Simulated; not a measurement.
# What CuF (model cell, started as wurtzite) distorts into

Aim: this structure of CuF (model cell, started as wurtzite) is to be tested for unstable modes, and one is followed downhill.

Program: an electronic-structure code. Level of theory: DFT PBEsol, scalar-relativistic, plane waves, PAW. Results are calculated unless marked as measured.

The structure was built from a prototype and need not be the compound's stable phase.

## (1) The structure

The structure is hexagonal, space group P6_3mc (No. 186). The conventional cell has a = 2.753 Å, b = 2.753 Å, c = 6.752 Å, α = 90.00°, β = 90.00°, γ = 120.00°. Nearest to Cu lie 4 F at 1.90 to 2.17 Å. F has 4 Cu at 1.90 to 2.17 Å nearest. Farther neighbours and most contacts between anions are not listed.

## (2) Phonons on a q mesh

The cell comes from relaxations at this level that are not shown. The mesh has a single point along some directions, so zone-edge points there are not solved. Linear response on a 3×3×1 q mesh gives force constants as far as a supercell of that size would.

Contents of input.yaml:

```yaml
crystal:
  lattice:
    - [2.7533824351, -2.4657e-06, 0.0]
    - [-1.3766890822, 2.384500368, 0.0]
    - [0.0, 0.0, 6.7521585394]
  atoms:
    - { symbol: Cu, position: [0.3333333333, 0.6666666667, 0.047034047] }
    - { symbol: Cu, position: [0.6666666667, 0.3333333333, 0.547034047] }
    - { symbol: F, position: [0.3333333333, 0.6666666667, 0.327965953] }
    - { symbol: F, position: [0.6666666667, 0.3333333333, 0.827965953] }
kpoints:
  mp_grid: { grid: [15, 15, 6] }
hamiltonian:
  xc: pbesol
scf:
  occupations: { method: methfessel_paxton, width: 0.15 }
output:
  eigenvalues: true
phonons:
  method: dfpt
  qmesh: [3, 3, 1]
  temperatures: { t_max: 1000, t_step: 50 }
  qpath:
    path:
      - [[0.0, 0.0, 0.0], [0.5, 0.0, 0.0], [0.33333333, 0.33333333, 0.0], [0.0, 0.0, 0.0], [0.0, 0.0, 0.5], [0.5, 0.0, 0.5], [0.33333333, 0.33333333, 0.5], [0.0, 0.0, 0.5]]
      - [[0.5, 0.0, 0.5], [0.5, 0.0, 0.0]]
      - [[0.33333333, 0.33333333, 0.5], [0.33333333, 0.33333333, 0.0]]
    npoints: 10
```

Started as:

```
$ dft run input.yaml --threads 4 --pin off --max-ram 7168MiB --backend cpu --events-out ev --progress --plain --runs-dir out
```

Numbers of over 12 decimals in the logs are rounded to 6 here.

The program printed:

```text
Engine: dft, aarch64-unknown-linux-gnu
Pseudopotentials: kind: paw
Pseudopotential: Cu, paw, valence charge 19, recommended cutoff 420 eV (normal), Cu.paw
Pseudopotential: F, paw, valence charge 7, recommended cutoff 420 eV (normal), F.paw
Functional definition: PBEsol
  exchange = pbesol_x
  correlation = pbesol_c
Crystal: 4 atoms, lattice volume = 44.331 Å³
Basis set: ecut = 420 eV, 857 PW (Γ), exchange–correlation on 40×40×96 points (8 copies of the dense FFT grid, shifted against one another)
Bands: 32, of which v1, the nominal top of the filled ones, is band 26 counted from 1 (25 counted from 0)
Symmetry: 12 space group operations
k-points: 108 of 1350 (time reversal used)
Non-local potential: Cu, projectors of the file, l = 0: 3, l = 1: 2, l = 2: 3, l = 3: 1
Non-local potential: F, projectors of the file, l = 0: 2, l = 1: 2, l = 2: 1
PAW form: soft (Blöchl's): semilocal exchange-correlation on the pseudo side does not see the compensation charge
PAW frozen core: Cu, regenerated for the run's functional, and the local potential with it (the file was generated under x = pbe(κ = 0.804, μ = 0.219515), c = pbe(β = 0.066725))
PAW frozen core: F, regenerated for the run's functional, and the local potential with it (the file was generated under x = pbe(κ = 0.804, μ = 0.219515), c = pbe(β = 0.066725))
PAW one-centre angular grid: Cu, 590 points (default); XC on 64 Gauss nodes
PAW one-centre angular grid: F, 110 points (default); XC on 64 Gauss nodes
Initial density: superposition of atomic densities (neutral atoms: chi_scale 0, normalization atom), corrected by the library's trained network
Initial wavefunctions: pseudopotential atomic-orbital guess
Functional: x = pbesol(κ = 0.804, μ = 0.123457), c = pbesol(β = 0.046)
SCF iter   1: F=—  HF=-14776.290032 eV  |F-HF|=—  |Δ(HF+E_count)|=         —  Δρ=2.26e-2  dr2=1.44e-1  ethr=1.77e-3  ⟨swp⟩=5.0  Hψ=12143  notcnv=0
preconditioner: auto → LDOS  [metal: Δε(μ)=0.063 eV  Ē_g=13.262 eV  σ=0.150 eV  W_gap=0.34  n_scr=24 (ndim 8)  ℏωp=33.5 eV  f_vac=0.035  D(μ)=1.13/eV (n_scr^D=4)  β→1.0]
SCF iter   2: F=—  HF=-14776.439340 eV  |F-HF|=—  |Δ(HF+E_count)|=   1.49e-1  S|Δr|=    0.00e0  Δρ=5.23e-2  dr2=6.66e-1  ethr=2.77e-4  ⟨swp⟩=2.0  Hψ=7593  notcnv=0  defer=183  recentre
SCF iter   3: F=—  HF=-14776.250602 eV  |F-HF|=—  |Δ(HF+E_count)|=   1.89e-1  S|Δr|=    0.00e0  Δρ=4.78e-3  dr2=6.40e-3  ethr=2.77e-4  ⟨swp⟩=2.0  Hψ=6546  notcnv=0  defer=183
SCF iter   4: F=—  HF=-14776.248777 eV  |F-HF|=—  |Δ(HF+E_count)|=   1.83e-3  S|Δr|=    0.00e0  Δρ=1.16e-3  dr2=4.31e-4  ethr=1.23e-5  ⟨swp⟩=2.0  Hψ=5403  notcnv=0  defer=167
SCF iter   5: F=—  HF=-14776.248736 eV  |F-HF|=—  |Δ(HF+E_count)|=   4.07e-5  S|Δr|=    0.00e0  Δρ=2.00e-4  dr2=7.16e-6  ethr=8.28e-7  ⟨swp⟩=2.1  Hψ=4325  notcnv=0  defer=167
SCF iter   6: F=—  HF=-14776.248741 eV  |F-HF|=—  |Δ(HF+E_count)|=   5.14e-6  S|Δr|=    0.00e0  Δρ=1.98e-5  dr2=8.64e-8  ethr=1.38e-8  ⟨swp⟩=2.0  Hψ=4808  notcnv=0  defer=167
SCF iter   7: F=—  HF=-14776.248748 eV  |F-HF|=—  |Δ(HF+E_count)|=   6.82e-6  S|Δr|=    0.00e0  Δρ=6.54e-6  dr2=9.95e-9  ethr=1.66e-10  ⟨swp⟩=2.0  Hψ=5283  notcnv=0  defer=165
SCF iter   8: F=—  HF=-14776.248748 eV  |F-HF|=—  |Δ(HF+E_count)|=  7.00e-10  S|Δr|=    0.00e0  Δρ=2.14e-6  dr2=1.26e-9  ethr=1.91e-11  ⟨swp⟩=2.4  Hψ=5274  notcnv=0  defer=165
SCF iter   9: F=-14776.248748 eV  HF=-14776.248748 eV  |F-HF|=0.00e0  |Δ(HF+E_count)|=  2.09e-10  S|Δr|=    0.00e0  Δρ=1.24e-7  dr2=2.46e-12  ethr=1.00e-12  ⟨swp⟩=8.8  Hψ=19443  notcnv=0
SCF 1 converged in 9 iterations: F = -14776.248748 eV  dr2 = 2.46e-12
  greatest PAW one-centre occupation: 1.000 electrons in one spin orbital (limit 2), on the Cu atom at site 1 (counted from 0), in its partial waves of l = 0
NSCF: frozen V_eff on 108 k-points
WARN: eigensolver did not converge (k=0): 1 band(s) unlocked after 20 sweeps at ethr=1.59e-12 eV (storage-precision floor; scheduled 1.00e-12 eV) (lowest unlocked band 31, counted from 0; max residual 9.79e-5 eV among the unlocked bands, 9.79e-5 eV over every band; other slots of this pass that fall short are told together in one closing line; warning suppressed until the next SCF loop or pass starts)
WARN: eigensolver did not converge in 4 slots of this pass, the one above among them; of largest residual over every band (k=1): 1 band(s) unlocked (lowest unlocked band 31, counted from 0; max residual 1.09e-2 eV among the unlocked bands, 1.09e-2 eV over every band); of lowest unlocked band (k=0): band 31
NSCF: frozen V_eff on 676 k-points
DFPT response loops at q = (0, 0, 0) (fractional): preconditioner auto → Kerker (q_TF=auto, 2.802 Å⁻¹) (partly filled bands, converged f_vac=0.031); β = 1.00, the filter's whole step (`scf.mixing.beta` (0.50) is not read by the response loops under this deck's `scf.mixing.preconditioner`; to damp them name `kerker` or `kerker_dos`, under which they read `scf.mixing.beta`, and type it under 1.00, their step now; both keys bind the ground state too); Broyden in place of MSR1
NSCF: frozen V_eff on 2700 k-points
DFPT response loops at q = (0, 0.333333, 0) (fractional): mixed as the last ones told, above
NSCF: frozen V_eff on 2700 k-points
DFPT response loops at q = (0.333333, 0.333333, 0) (fractional): mixed as the last ones told, above
SCF converged after 9 iterations
Stability not checked: this state was not tested for a lower state beside it, because cold or Methfessel-Paxton smearing, or corrected tetrahedra, fill the levels in a way that the test cannot read (fill_not_monotonic; see scf.lower_state_search)
Free energy (F): -14776.248748 eV
Harris-Foulkes:  -14776.248748 eV  (|F-HF|=0.00e0)
Internal energy: -14776.258442 eV  (E = F + TS)
E sigma→0 (E₀):  -14776.251171 eV
Entropy (-TS):   0.009694 eV (2.423 meV/atom)
Fermi energy:    9.997528 eV
Step filling:    the computed levels leave a gap of 0.0807 eV = 0.5 smearing widths at the electron count; against every level under it full and every level over it empty, smearing changes F+E_penalty+E_count by +4.383 meV and its σ→0 estimate by +1.960 meV
--- Per-component energies (eV) ---
  E_band       = -930.486031
  E_kinetic    = 1009.658099
  E_local      = -10379.171922  (includes V_loc(G=0)·N_el)
  E_nonlocal   = 959.681949
  E_hartree    = 4488.493057
  E_xc         = -329.328350
  E_vxc        = -425.785183  (∫ρ·V_xc dr)
  E_paw        = -3662.488026  (= ΣΔE_a)
  E_vpaw       = -1071.859268  (= ΣTr[D̂ρ^β])
  E_aug_tail   = 0.004343  (compensation charges beyond the density's cutoff)
  E_ewald      = -6863.604880
  E_core_change = 0.497290  (= ΣΔE_core)
  E_smearing   = 0.009694  (= −TS)
  E_closure    = 0.000000  (closes the sum)
  Σ components = -14776.248748   (vs F -14776.248748, Δ=0.00e0)
--- Band table (eV; the first three rows and the last of 108) ---
  k-point 0: bands = [... 22 lower, 9.0644, 9.0644, 9.6098, 9.6098, 10.0328, 13.1977, 15.7825, 21.5616, ... 2 higher]
  k-point 1: bands = [... 22 lower, 9.1095, 9.1095, 9.5776, 9.5776, 10.1488, 12.7616, 16.2760, 20.8566, ... 2 higher]
  k-point 2: bands = [... 22 lower, 9.2213, 9.2213, 9.4876, 9.4876, 10.5137, 11.9343, 17.2907, 19.6711, ... 2 higher]
  k-point 107: bands = [... 22 lower, 9.1875, 9.1875, 9.8088, 9.8088, 16.4097, 16.4097, 17.0373, 17.0373, ... 2 higher]
--- Phonons (Γ-DFPT): 4 representative perturbations + reference (Σ response iterations 14) ---
  ASR residual: 1.286e-4 → 0.000e0 eV/Å²; symmetrization residual: 2.293e-6 eV/Å²
  ASR residual per site (eV/Å²): 1.08e-4 1.08e-4 1.29e-4 1.29e-4
  Γ frequencies (cm⁻¹): -55.31 -55.31 -48.91 -48.91 0.00 0.00 0.00 109.24 109.24 269.01 423.42 438.27
--- Phonons (arbitrary-q DFPT): 3 irreducible q on the 3×3×1 mesh ---
  q = [0.0000, 0.0000, 0.0000] (star 1, of the zone-centre solve; hermiticity 3.29e-7, symmetrization 5.97e-8): -55.31 -55.31 -48.91 -48.91 -0.00 0.00 0.00 109.24 109.24 269.01 423.42 438.27
  q = [0.0000, 0.3333, 0.0000] (star 6, 12 solved perturbations in 13680 linear systems a pass and spin channel, the states on 1350 of 1350 k-point pairs; hermiticity 4.13e-7, symmetrization 8.31e-7): 14.48 30.53 35.71 62.94 101.68 109.37 171.69 213.27 251.71 277.37 384.10 401.02
  q = [0.3333, 0.3333, 0.0000] (star 2, 4 solved perturbations in 3192 linear systems a pass and spin channel, the states on 1350 of 1350 k-point pairs; hermiticity 4.95e-7, symmetrization 1.55e-7): 49.85 64.59 64.59 66.56 157.08 157.08 213.23 257.84 265.24 265.24 377.04 377.04
  sum rule: each row above includes the acoustic sum rule's correction from the zone centre's row sums; it moved no ω² by more than (1.36 cm⁻¹)²
  mesh force constants: q→R imaginary residual 0.00e0; ASR residual 1.286e-4 → 0.000e0 eV/Å²; symmetrization residual 3.553e-15 eV/Å²
  interpolated dispersion: 93 rows × 12 modes
  density of states and harmonic sums: on the 27×27×9 q-mesh, interpolated from the force constants of a 3×3×1 supercell (no non-analytic term)
  largest difference from the sums on the solved wave vectors: F 2.22e-2 eV, S 5.32e-5 and C_V 2.08e-5 eV/K
  zero-point energy: 0.128775 eV/cell   skipped modes (ω ≤ 0): 257, of them read as no rigid motion or as one in doubt: 254 (5.368e-1 modes/cell left out, lowest -55.31 cm⁻¹)   left out of the sums: 4.48e-2 of the cell's modes: C_V's classical limit lies that fraction below 3 k_B per atom; for a crystal, a wire or a layer, F and S can be off by more, and a phonons.interpolated_qmesh denser along its periods is the remedy for the sampling
```

Run time: 12 min. Hardware: 4 threads of Arm Neoverse V2, shared host; peak memory 4.1 GiB; 48 min of CPU time.

In the SCF lines HF is the Harris–Foulkes energy and dr2 the Hartree energy of the density residual, in eV; the loop may stop once dr2 is under the threshold and the program's other checks hold. Hψ counts applications of the Hamiltonian.

This run has no spin polarisation, although Cu can carry a moment.

This step gave:

```
volume per atom                                               : 11.08 Å³
gap on the k-mesh                                             : 0.08065 eV
sum-rule residual before enforcement                          : 1.29e-4 eV/Å²
point group                                                   : 6mm
highest optical mode at the zone centre (no LO-TO term)       : 438.3 cm⁻¹
lowest optical zone-centre mode                               : -55.31 cm⁻¹
lowest mode on the q mesh (acoustic modes at Γ apart)         : -55.31 cm⁻¹
highest frequency at a solved wavevector (no LO-TO term at Γ) : 438.3 cm⁻¹
```

Frequencies (cm⁻¹) solved at each irreducible wavevector; negative means imaginary. Frequencies by wavevector, by row:

```
q in reciprocal lattice units  star  mode 1  mode 2  mode 3  mode 4  mode 10  mode 11  mode 12
                        0 0 0     1   -55.3   -55.3   -48.9   -48.9      269    423.4    438.3
                   0 0.3333 0     6    14.5    30.5    35.7    62.9    277.4    384.1      401
              0.3333 0.3333 0     2    49.9    64.6    64.6    66.6    265.2      377      377
```

Symmetry leaves 3 wavevectors to solve. The lowest mode among them, the acoustic zeros apart, lies at Γ and is imaginary, 55.3i cm⁻¹, so the energy falls along it.

## (3) The mode frozen in, largest atomic shift 0 Å

The mode followed lies at Γ with frequency 48.9i cm⁻¹ and is 2-fold degenerate, one of the unstable modes though not the softest. At small amplitude the distorted cell has space group no. 36 by a symmetry search on the positions. The undistorted cell that holds it gives the zero of energy on the same k mesh.

input.yaml, the sections that differ from step 2:

```yaml
output:
  forces: true
  stress: true
  eigenvalues: true
# crystal, kpoints, hamiltonian, scf: as in step 2
# phonons: removed
```

The program printed:

```text
[...]
Crystal: 4 atoms, lattice volume = 44.331 Å³
Basis set: ecut = 420 eV, 857 PW (Γ), exchange–correlation on 40×40×96 points (8 copies of the dense FFT grid, shifted against one another)
Bands: 32, of which v1, the nominal top of the filled ones, is band 26 counted from 1 (25 counted from 0)
Symmetry: 12 space group operations
[...]
k-points: 108 of 1350 (time reversal used)
[...]
k-point 0: bands = [... 22 lower, 9.0643, 9.0643, 9.6097, 9.6097, 10.0328, 13.1977, 15.7825, 21.5616, ... 2 higher]
  k-point 1: bands = [... 22 lower, 9.1094, 9.1094, 9.5775, 9.5775, 10.1488, 12.7616, 16.2760, 20.8566, ... 2 higher]
  k-point 2: bands = [... 22 lower, 9.2212, 9.2212, 9.4876, 9.4876, 10.5136, 11.9343, 17.2907, 19.6711, ... 2 higher]
  k-point 107: bands = [... 22 lower, 9.1874, 9.1874, 9.8087, 9.8087, 16.4097, 16.4097, 17.0372, 17.0372, ... 2 higher]
[key lines of the parts left out:]
SCF converged after 7 iterations
Free energy (F): -14776.248748 eV
Fermi energy:    9.997492 eV
P = ⅓ Tr σ = 0.0017 GPa (0.017 kbar)
```

Elapsed: 3.4 s, on 4 threads; peak memory 0.38 GiB; 13 s of CPU time.

This step gave:

```
pressure                         : 0.001689 GPa
gap on the k-mesh                : 0.08066 eV
energy from the undistorted cell : 0 meV/atom
```

The run ends at a pressure of 0.00 GPa.

## (4) The mode frozen in, largest atomic shift 0.22 Å

The atoms are moved along the unstable eigenvector, the largest shift by 0.22 Å, with the cell fixed.

input.yaml, the sections that differ from step 3:

```yaml
crystal:
  lattice:
    - [2.7533824351, -2.4657e-06, 0.0]
    - [-1.3766890822, 2.384500368, 0.0]
    - [0.0, 0.0, 6.7521585394]
  atoms:
    - { symbol: Cu, position: [0.2872020522, 0.5744041044, 0.047034047] }
    - { symbol: Cu, position: [0.7127979478, 0.4255958956, 0.547034047] }
    - { symbol: F, position: [0.3178789543, 0.6357579087, 0.327965953] }
    - { symbol: F, position: [0.6821210457, 0.3642420913, 0.827965953] }
# kpoints, hamiltonian, scf, output: as in step 3
```

The program printed:

```text
[...]
Crystal: 4 atoms, lattice volume = 44.331 Å³
Basis set: ecut = 420 eV, 857 PW (Γ), exchange–correlation on 40×40×96 points (8 copies of the dense FFT grid, shifted against one another)
Bands: 32, of which v1, the nominal top of the filled ones, is band 26 counted from 1 (25 counted from 0)
Symmetry: 4 space group operations
[...]
k-points: 256 of 1350 (time reversal used)
[...]
k-point 0: bands = [... 22 lower, 9.1239, 9.1331, 9.2358, 9.8802, 10.0495, 13.2527, 15.7938, 21.6001, ... 2 higher]
  k-point 1: bands = [... 22 lower, 9.1417, 9.1815, 9.2285, 9.8342, 10.1717, 12.8169, 16.2863, 20.8818, ... 2 higher]
  k-point 2: bands = [... 22 lower, 9.1616, 9.2096, 9.3316, 9.7061, 10.5514, 11.9899, 17.2982, 19.6842, ... 2 higher]
  k-point 255: bands = [... 22 lower, 9.2404, 9.2404, 9.6798, 9.6798, 13.7527, 13.7527, 19.4865, 19.4865, ... 2 higher]
[key lines of the parts left out:]
SCF converged after 7 iterations
Free energy (F): -14776.260322 eV
Fermi energy:    10.091028 eV
P = ⅓ Tr σ = 0.6541 GPa (6.541 kbar)
```

It took 7.2 s on 4 threads; peak memory 0.51 GiB.

Numbers from this step:

| Quantity | Value |
| --- | --- |
| pressure | 0.6541 GPa |
| gap on the k-mesh | 0 eV |
| energy from the undistorted cell | -2.713 meV/atom |

The energy, extrapolated to zero smearing, is -2.71 meV/atom against the undistorted cell.

The run ends at a pressure of 0.65 GPa, with forces up to 0.16 eV/Å.

## (5) Energy along the mode, all amplitudes (two of the runs are shown above)

An imaginary frequency means negative curvature, so the energy should fall and then rise again as anharmonic terms take over.

This step gave:

```
depth at the lowest point sampled  : 2.713 meV/atom
largest atomic shift at that point : 0.22 Å
```

Table of energy from the parent by largest shift of an atom, one sign:

```
largest shift of an atom, one sign (Å)  energy from the parent (meV/atom)
                                 0.000                                  0
                                 0.040                             -0.207
                                 0.080                             -0.738
                                 0.140                              -1.76
                                 0.220                              -2.71
                                 0.320                              -2.26
                                 0.450                               2.13
                                 0.600                               12.5
```

Displacement at unit largest shift by atom:

```
atom  x (Å)  y (Å)  z (Å)  size
 Cu1   0.00  -1.00   0.00  1.00
 Cu2   0.00   1.00   0.00  1.00
  F3   0.00  -0.34   0.00  0.34
  F4   0.00   0.34   0.00  0.34
```

The lowest of the steps tried is at 0.22 Å, 2.71 meV/atom below the parent; the bottom of the well need not coincide with a step.

(Part 1 of 3 ends here.)

[Logs are printed without paths, hosts, clocks, repeated set-up lines and the standing remarks that a program may print on its own settings, such as how far it seeks lower states.]

[Hosts, paths, dates, database ids (printed as entryN), source tags and the programs' standing remarks are cut or masked in the printed files.]
